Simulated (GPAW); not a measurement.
Records of electronic-structure calculations.

```
! title: Geometry or basis: what sets the conductance of a Pd chain with one Cl atom in line
! method: GPAW LCAO, PAW setups; Landauer transmission from Green's functions with principal layers (ASE), zero bias (and 2 further levels or steps)
! program: GPAW 26.7.0
! settings of one run: DZP basis, PBE, grid spacing 0.2 Å, smearing width 0.1 eV, energies (-2, 2, 0.025) eV, broadening 0.0001 eV, 1×1×2 SCF mesh, 9 k-points along the leads, period 12.5 Å, temperature 300 K, bias (0.1, 0.2, 0.5, 1, 1.5, 2) V
! cost: 7 runs, 37 min in all on 1 thread of Arm Neoverse V2, shared host (the runs of this entry)
! notes: The leads kept an estimated spacing and the cell its length, so the junction may be under some tension or compression. The geometry comes from the orbital basis, which tends to overbind, and kept the symmetry of the start, so a structure of lower symmetry may lie lower. The run had no spin polarisation, so a magnetic state, which chains and small molecules with open shells often have, wasn’t tested. The currents use the zero-bias T(E) throughout, which holds only while the bias is small against the distance to the nearest feature.
! conductance: 2.93 G₀
! transmission at the Fermi level, mean of the spins: 2.96
CELL_PARAMETERS angstrom
9.00000 0.00000 0.00000
0.00000 9.00000 0.00000
0.00000 0.00000 41.76720
ATOMIC_POSITIONS crystal
Pd 0.50000 0.50000 0.02993
Pd 0.50000 0.50000 0.08978
Pd 0.50000 0.50000 0.14964
Pd 0.50000 0.50000 0.20949
Pd 0.50000 0.50000 0.26935
Pd 0.50000 0.50000 0.32921
Pd 0.50000 0.50000 0.38906
Pd 0.50000 0.50000 0.44641
Cl 0.50000 0.50000 0.50000
Pd 0.50000 0.50000 0.55359
Pd 0.50000 0.50000 0.61094
Pd 0.50000 0.50000 0.67079
Pd 0.50000 0.50000 0.73065
Pd 0.50000 0.50000 0.79051
Pd 0.50000 0.50000 0.85036
Pd 0.50000 0.50000 0.91022
Pd 0.50000 0.50000 0.97007
```

[Logs are printed without paths, hosts, clocks, repeated set-up lines and the standing remarks that a program may print on its own settings, such as how far it seeks lower states.]

[Hosts, paths, dates, database ids (printed as entryN), source tags and the programs' standing remarks are cut or masked in the printed files.]
